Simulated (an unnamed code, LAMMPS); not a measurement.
# Structural relaxation of amorphous 76HfO2-24La2O3 (mol %) (87 atoms), part 2 of 4

How does amorphous 76HfO2-24La2O3 (mol %) (87 atoms) relax, and what do bonds, charges and levels look like afterwards?

unnamed code; Kohn-Sham DFT, PBE, PAW (set soft_2), plane waves.

The cell: 19 Hf, 12 La and 56 O. The quench rate of 50 K/ps is many orders above laboratory rates. The starting topology of bonds comes from the classical model. Only the Γ point is sampled in the main run, in a cell whose shortest periodic width is 11 Å. The levels lack spin–orbit coupling.

So far. Step 3 (Single point at the start): Neighbours are counted within 2.82 Å (O-Hf), 3.19 Å (O-La).

### Step 4. Cell and atoms relaxed

Cell and atoms are freed together, to release stress as well as forces.

Input file input.yaml:

```yaml
crystal:
  lattice:
    - [11.0542, 0.0, 0.0]
    - [0.0, 11.0542, 0.0]
    - [0.0, 0.0, 11.0542]
  atoms:
    [... the 87 atom lines of step 3 ...]
kpoints:
  mp_grid: { grid: [1, 1, 1] }
hamiltonian:
  xc: pbe
scf:
  occupations: { method: fermi_dirac, width: 0.025 }
output:
  forces: true
relax:
  f_tol: 0.04
  max_steps: 250
  cell: {}
```

Command:

```bash
dft run input.yaml --threads 4 --pin off --max-ram 8192MiB --backend cpu --events-out ev --progress --plain --runs-dir out
```

Numbers of over 12 decimals in the logs are rounded to 6 here.

The log of the run:

```text
[...]
Crystal: 87 atoms, lattice volume = 1350.772 Å³
Basis set: ecut = 420 eV, 26529 PW (Γ), exchange–correlation on 150×150×150 points (8 copies of the dense FFT grid, shifted against one another)
Bands: 578, of which v1, the nominal top of the filled ones, is band 481 counted from 1 (480 counted from 0)
Symmetry: 1 space group operations
[...]
k-points: 1
[...]
SCF iter   1: F=—  HF=-405634.524078 eV  |F-HF|=—  |Δ(HF+E_count)|=         —  Δρ=3.58e-3  dr2=3.20e-1  ethr=1.77e-3  ⟨swp⟩=5.0  Hψ=2086  notcnv=0  defer=25
[...]
SCF iter  11: F=-405634.484951 eV  HF=-405634.484951 eV  |F-HF|=3.05e-8  |Δ(HF+E_count)|=   7.75e-8  Δρ=2.31e-6  dr2=7.28e-8  ethr=1.04e-11  ⟨swp⟩=4.0  Hψ=2024  notcnv=0
SCF 1 converged in 11 iterations: F = -405634.484951 eV  dr2 = 7.28e-8
[...]
relax step   1: F+E_penalty+E_count = -405634.48495129 eV  Δ(F+E_penalty+E_count) = +0.000e0 eV  max|allowed force component| = 1.246e0 eV/Å  Δτ_max = 0.0000 Å  P = -4.001 GPa  Ω = 1350.772 Å³  (11 SCF iters, dr2 threshold 1.00e-7 eV, accepted)
[... from here on, the SCF cycles and remarks between the steps are left out ...]
relax step   2: F+E_penalty+E_count = -405636.28383886 eV  Δ(F+E_penalty+E_count) = -1.799e0 eV  max|allowed force component| = 1.620e0 eV/Å  Δτ_max = 0.1949 Å  P = +2.333 GPa  Ω = 1284.222 Å³  energy of the carried Pulay correction = +2.183e-1 eV  (9 SCF iters, dr2 threshold 8.70e-6 eV, accepted)
relax step   3: F+E_penalty+E_count = -405636.96721466 eV  Δ(F+E_penalty+E_count) = -6.834e-1 eV  max|allowed force component| = 4.914e-1 eV/Å  Δτ_max = 0.1148 Å  P = +0.525 GPa  Ω = 1299.244 Å³  energy of the carried Pulay correction = +1.680e-1 eV  (8 SCF iters, dr2 threshold 8.70e-6 eV, accepted)
relax step   4: F+E_penalty+E_count = -405637.41037927 eV  Δ(F+E_penalty+E_count) = -4.432e-1 eV  max|allowed force component| = 2.403e-1 eV/Å  Δτ_max = 0.2000 Å  P = -0.151 GPa  Ω = 1295.619 Å³  energy of the carried Pulay correction = +1.801e-1 eV  (8 SCF iters, dr2 threshold 8.70e-6 eV, accepted)
relax step   5: F+E_penalty+E_count = -405637.55240703 eV  Δ(F+E_penalty+E_count) = -1.420e-1 eV  max|allowed force component| = 1.690e-1 eV/Å  Δτ_max = 0.2000 Å  P = +0.106 GPa  Ω = 1295.847 Å³  energy of the carried Pulay correction = +1.793e-1 eV  (9 SCF iters, dr2 threshold 3.61e-6 eV, accepted)
relax step   6: F+E_penalty+E_count = -405637.63018706 eV  Δ(F+E_penalty+E_count) = -7.778e-2 eV  max|allowed force component| = 3.274e-1 eV/Å  Δτ_max = 0.2000 Å  P = -0.099 GPa  Ω = 1292.704 Å³  energy of the carried Pulay correction = +1.898e-1 eV  (9 SCF iters, dr2 threshold 1.79e-6 eV, accepted)
relax step   7: F+E_penalty+E_count = -405637.79377466 eV  Δ(F+E_penalty+E_count) = -1.636e-1 eV  max|allowed force component| = 2.393e-1 eV/Å  Δτ_max = 0.2000 Å  P = +0.029 GPa  Ω = 1289.983 Å³  energy of the carried Pulay correction = +1.989e-1 eV  (8 SCF iters, dr2 threshold 6.70e-6 eV, accepted)
relax step   8: F+E_penalty+E_count = -405637.91465823 eV  Δ(F+E_penalty+E_count) = -1.209e-1 eV  max|allowed force component| = 2.454e-1 eV/Å  Δτ_max = 0.1933 Å  P = -0.051 GPa  Ω = 1289.339 Å³  energy of the carried Pulay correction = +2.011e-1 eV  (8 SCF iters, dr2 threshold 3.58e-6 eV, accepted)
relax step   9: F+E_penalty+E_count = -405638.06098294 eV  Δ(F+E_penalty+E_count) = -1.463e-1 eV  max|allowed force component| = 2.769e-1 eV/Å  Δτ_max = 0.1947 Å  P = +0.025 GPa  Ω = 1287.281 Å³  energy of the carried Pulay correction = +2.080e-1 eV  (8 SCF iters, dr2 threshold 3.76e-6 eV, accepted)
relax step  10: F+E_penalty+E_count = -405638.21110938 eV  Δ(F+E_penalty+E_count) = -1.501e-1 eV  max|allowed force component| = 2.439e-1 eV/Å  Δτ_max = 0.2000 Å  P = +0.018 GPa  Ω = 1286.817 Å³  energy of the carried Pulay correction = +2.095e-1 eV  (8 SCF iters, dr2 threshold 4.79e-6 eV, accepted)
relax step  11: F+E_penalty+E_count = -405638.34848904 eV  Δ(F+E_penalty+E_count) = -1.374e-1 eV  max|allowed force component| = 1.569e-1 eV/Å  Δτ_max = 0.2000 Å  P = +0.017 GPa  Ω = 1286.435 Å³  energy of the carried Pulay correction = +2.108e-1 eV  (7 SCF iters, dr2 threshold 3.72e-6 eV, accepted)
relax step  12: F+E_penalty+E_count = -405638.38472038 eV  Δ(F+E_penalty+E_count) = -3.623e-2 eV  max|allowed force component| = 2.088e-1 eV/Å  Δτ_max = 0.2000 Å  P = +0.061 GPa  Ω = 1286.444 Å³  energy of the carried Pulay correction = +2.108e-1 eV  (9 SCF iters, dr2 threshold 1.54e-6 eV, accepted)
relax step  13: F+E_penalty+E_count = -405638.31325985 eV  Δ(F+E_penalty+E_count) = +7.146e-2 eV  max|allowed force component| = 7.045e-1 eV/Å  Δτ_max = 0.0943 Å  P = -0.087 GPa  Ω = 1287.219 Å³  energy of the carried Pulay correction = +2.082e-1 eV  (8 SCF iters, dr2 threshold 2.72e-6 eV, rejected (line search))
relax step  14: F+E_penalty+E_count = -405638.42317221 eV  Δ(F+E_penalty+E_count) = -3.845e-2 eV  max|allowed force component| = 6.150e-2 eV/Å  Δτ_max = 0.0472 Å  P = +0.037 GPa  Ω = 1286.555 Å³  energy of the carried Pulay correction = +2.104e-1 eV  (12 SCF iters, accepted)
relax step  15: F+E_penalty+E_count = -405638.42743421 eV  Δ(F+E_penalty+E_count) = -4.262e-3 eV  max|allowed force component| = 1.891e-2 eV/Å  Δτ_max = 0.0324 Å  P = +0.006 GPa  Ω = 1286.677 Å³  energy of the carried Pulay correction = +2.100e-1 eV  (7 SCF iters, dr2 threshold 2.36e-7 eV, accepted)
relax step  16: F+E_penalty+E_count = -405638.31513087 eV  Δ(F+E_penalty+E_count) = +1.123e-1 eV  max|allowed force component| = 1.905e-2 eV/Å  Δτ_max = 0.0000 Å  P = -0.157 GPa  Ω = 1286.677 Å³  stress off target by 3.41e-1 GPa  SCF on the basis re-selected at this cell (its energy is not comparable with the rows above)  (8 SCF iters)
relax step  17: F+E_penalty+E_count = -405638.32550118 eV  Δ(F+E_penalty+E_count) = -1.037e-2 eV  max|allowed force component| = 2.554e-2 eV/Å  Δτ_max = 0.0262 Å  P = -0.024 GPa  Ω = 1284.869 Å³  energy of the carried Pulay correction = +6.274e-3 eV  (7 SCF iters, dr2 threshold 2.90e-7 eV, accepted)
relax step  18: F+E_penalty+E_count = -405638.31884275 eV  Δ(F+E_penalty+E_count) = +6.658e-3 eV  max|allowed force component| = 2.559e-2 eV/Å  Δτ_max = 0.0000 Å  P = -0.030 GPa  Ω = 1284.869 Å³  stress off target by 4.37e-2 GPa  SCF on the basis re-selected at this cell (its energy is not comparable with the rows above)  (7 SCF iters)
[...]
SCF converged after 7 iterations
Free energy (F): -405638.318843 eV
[...]
Internal energy: -405638.318843 eV  (E = F + TS)
E sigma→0 (E₀):  -405638.318843 eV
Fermi energy:    12.298351 eV
[...]
--- Forces (eV/Å), atoms counted from 1 ---
  atom   1  Hf    -0.00005129     0.00304452     0.00303538
  atom   2  Hf    -0.00823069    -0.00864260    -0.00369892
  atom   3  Hf    -0.00569209     0.00760286     0.00536999
  atom   4  Hf    -0.00135351     0.00669510     0.00395924
  atom   5  Hf    -0.00742894    -0.00003735    -0.00383545
  atom   6  Hf     0.00565900     0.02558746     0.00047655
  atom   7  Hf    -0.00921217    -0.01630926     0.00377883
  atom   8  Hf     0.01282532    -0.00578067     0.00083843
  atom   9  Hf    -0.00440963     0.01457005     0.00895698
  atom  10  Hf    -0.00229551    -0.00348340    -0.01125297
  atom  11  Hf     0.00260008     0.01850789     0.00648226
  atom  12  Hf     0.00462753    -0.00373809     0.00135438
  atom  13  Hf    -0.00316841     0.00546525    -0.00833516
  atom  14  Hf    -0.00345208     0.00158667     0.00356370
[...]
atom  86  O     -0.00244821    -0.00568083    -0.00195279
  atom  87  O     -0.00693769    -0.00273272     0.00346939
  max |Σ_I F_I| component: 3.27e-6 eV/Å
--- Stress (GPa, compression-positive) ---
       -0.022733       0.005768      -0.004111
        0.005768      -0.041396       0.002508
       -0.004111       0.002508      -0.025115
  P = ⅓ Tr σ = -0.0297 GPa (-0.297 kbar)
--- Relaxed structure (16 steps of the walk, 15 accepted, 2 SCFs on fresh bases) ---
  F+E_penalty+E_count = -405638.31884275 eV   max|allowed force component| = 2.559e-2 eV/Å   (the final SCF, on the basis selected at the relaxed cell)
  cell:  # Å, volume = 1284.8691 Å³
    - [11.025170, 0.361837, -0.140849]
    - [0.361837, 10.579559, 0.056274]
    - [-0.140849, 0.056274, 11.030075]
  atoms:
    - { symbol: Hf, position: [0.785882, 0.197893, 0.348873] }
    - { symbol: Hf, position: [0.484944, 0.996125, 0.552844] }
    - { symbol: Hf, position: [0.591490, 0.458988, 0.570916] }
    - { symbol: Hf, position: [0.091775, 0.314198, 0.334439] }
[...]
- { symbol: O, position: [0.033151, 0.033521, 0.683906] }
```

Elapsed: 9.3 min, on 4 threads of Arm Neoverse V1, shared host; peak memory 2.3 GiB; 37 min of CPU time.

Relaxation path:

```csv
step,energy less that of the first step (eV),largest force component (eV/Å),pressure (GPa),volume (Å³)
1,0.0000,1.2456,-4.00,1350.77
2,-1.7989,1.6196,2.33,1284.22
3,-2.4823,0.4914,0.53,1299.24
4,-2.9254,0.2403,-0.15,1295.62
5,-3.0675,0.1690,0.11,1295.85
6,-3.1452,0.3274,-0.10,1292.70
7,-3.3088,0.2393,0.03,1289.98
8,-3.4297,0.2454,-0.05,1289.34
9,-3.5760,0.2769,0.02,1287.28
10,-3.7262,0.2439,0.02,1286.82
11,-3.8635,0.1569,0.02,1286.43
12,-3.8998,0.2088,0.06,1286.44
13,-3.8283,0.7045,-0.09,1287.22
14,-3.9382,0.0615,0.04,1286.55
15,-3.9425,0.0189,0.01,1286.68
16*,-3.8302,0.0191,-0.16,1286.68
17,-3.8405,0.0255,-0.02,1284.87
18*,-3.8339,0.0256,-0.03,1284.87
```

Relaxation steps marked * repeat the geometry before them on a plane-wave basis chosen anew for their cell, so energy and pressure can jump there. Relaxation step 13 was tried and not accepted.

```csv
cell as run,before,after,change
a (Å),11.054,11.032,-0.2 %
b (Å),11.054,10.586,-4.2 %
c (Å),11.054,11.031,-0.2 %
α (°),90.00,89.43,-0.6 %
β (°),90.00,91.45,+1.6 %
γ (°),90.00,86.17,-4.3 %
volume (Å³/atom),15.53,14.77,-4.9 %
```

The atoms that moved most (Å, as changes of fractional coordinates times the final cell):

```csv
atom,dx,dy,dz,length
La22,0.852,0.910,0.416,1.314
O43,-0.671,0.213,0.766,1.040
O66,0.326,0.864,0.095,0.928
O42,0.326,0.565,0.448,0.792
O73,-0.504,0.309,-0.241,0.638
O56,0.494,-0.050,0.352,0.609
O75,0.272,0.389,-0.313,0.569
O41,0.456,-0.339,-0.013,0.569
```

The relaxation changed the energy by -44.1 meV/atom, and atoms moved by 0.37 Å r.m.s., 1.3 Å at most.

### Step 5. Distances and neighbours after relaxation

Bonds before and after, by the cutoffs listed below:

```csv
pair,bonds before,bonds after,mean before (Å),mean after (Å),spread before (Å),spread after (Å)
O-Hf,111,115,2.122,2.125,0.051,0.109
O-La,75,85,2.549,2.570,0.222,0.230
```

Density 7.70 g/cm³, 14.77 Å³ an atom.

g(r), total and by pair (bins of 0.2 Å):

```csv
r (Å),total,O-O,O-Hf,O-La,Hf-Hf,Hf-La,La-La
1.90,0.17,0.00,0.61,0.00,0.00,0.00,0.00
2.10,2.84,0.00,10.11,0.00,0.00,0.00,0.00
2.30,0.97,0.00,1.40,3.22,0.00,0.00,0.00
2.50,0.84,0.40,0.08,3.69,0.00,0.00,0.00
2.70,1.12,1.73,0.14,2.00,0.00,0.00,0.00
2.90,1.27,2.88,0.00,0.45,0.00,0.00,0.00
3.10,1.02,2.02,0.10,0.65,0.85,0.00,0.00
3.30,0.84,1.41,0.27,0.14,3.13,0.20,0.00
3.50,0.73,0.70,0.39,0.44,0.94,3.44,0.00
3.70,0.91,0.55,0.67,0.45,2.86,3.13,4.71
3.90,0.99,0.75,0.91,0.70,2.06,2.51,2.73
4.10,1.21,1.10,1.29,0.90,2.21,1.62,1.27
4.30,0.96,0.78,1.25,1.03,0.32,1.34,0.40
4.50,0.96,0.76,1.42,0.98,0.42,0.11,2.48
4.70,1.07,0.71,1.53,1.56,0.26,0.70,0.65
4.90,1.08,0.85,1.61,1.27,0.35,0.37,0.57
5.10,0.92,0.90,0.93,1.28,0.54,0.43,0.54
```

Bonds by pair of elements; cutoffs follow the first minimum of g(r), held within bounds set by covalent radii, and pairs that aren't listed don't count as bonded:

```csv
pair A-B,cutoff (Å),bonds,mean length (Å),spread (Å),shortest (Å),B about A,A about B
O-Hf,2.82,115,2.12,0.109,1.96,2.05,6.05
O-La,3.19,85,2.57,0.23,2.25,1.52,7.08
```

How many atoms have how many bonded neighbours:

```csv
element,mean,3,4,5,6,7,8,9
Hf,6.05,0,0,2,14,3,0,0
La,7.08,0,0,0,3,6,2,1
O,3.57,24,32,0,0,0,0,0
```

Bond angles, per cent of each kind in bins of 5°:

```csv
angle (°),O-Hf-O,Hf-O-La,Hf-O-Hf,La-O-La
60–65,0.7,0.0,0.0,0.0
65–70,0.3,0.0,0.0,0.0
70–75,7.2,0.0,0.0,0.0
75–80,8.9,1.5,0.0,2.0
80–85,12.3,0.7,1.2,4.1
85–90,14.0,6.7,1.2,4.1
90–95,11.6,11.1,10.0,12.2
95–100,8.5,9.6,11.3,24.5
100–105,4.8,21.5,18.8,16.3
105–110,5.1,10.4,3.8,8.2
110–115,2.4,9.6,3.8,2.0
115–120,1.0,5.9,3.8,4.1
120–125,1.0,5.2,8.8,4.1
125–130,1.7,6.7,11.3,6.1
130–135,0.0,3.0,5.0,4.1
135–140,1.4,3.7,2.5,4.1
140–145,2.4,2.2,3.8,4.1
145–150,1.4,2.2,5.0,0.0
150–155,2.7,0.0,6.2,0.0
155–160,2.1,0.0,2.5,0.0
160–165,4.4,0.0,0.0,0.0
165–170,2.7,0.0,1.2,0.0
170–175,2.4,0.0,0.0,0.0
175–180,1.0,0.0,0.0,0.0
```

Bond angles (no mean is given where the spread exceeds 20°):

```csv
angle,count,mean (°),spread (°)
O-Hf-O,293,-,-
Hf-O-La,135,108,15.4
Hf-O-Hf,80,-,-
La-O-La,49,106,16.1
```

Bond length by coordination (bonds to H left out):

```csv
element,coordination,atoms,mean bond length (Å)
Hf,5,2,2.06
Hf,6,14,2.12
Hf,7,3,2.19
La,6,3,2.44
La,7,6,2.57
La,8,2,2.63
La,9,1,2.69
O,3,24,2.18
O,4,32,2.39
```

First main peaks of g(r), for some of the pairs, lie near 2.9 Å (O-O), 2.1 Å (O-Hf), 2.4 Å (O-La), 3.6 Å (Hf-La) and 3.7 Å (La-La). By these cutoffs 74 % of Hf atoms have 6, 50 % of La atoms have 7 and 57 % of O atoms have 4 bonded neighbours.

(Continued in part 3 of 4.)

[Logs are printed without paths, hosts, clocks, repeated set-up lines and the standing remarks that a program may print on its own settings, such as how far it seeks lower states.]

[Hosts, paths, dates, database ids (printed as entryN), source tags and the programs' standing remarks are cut or masked in the printed files.]
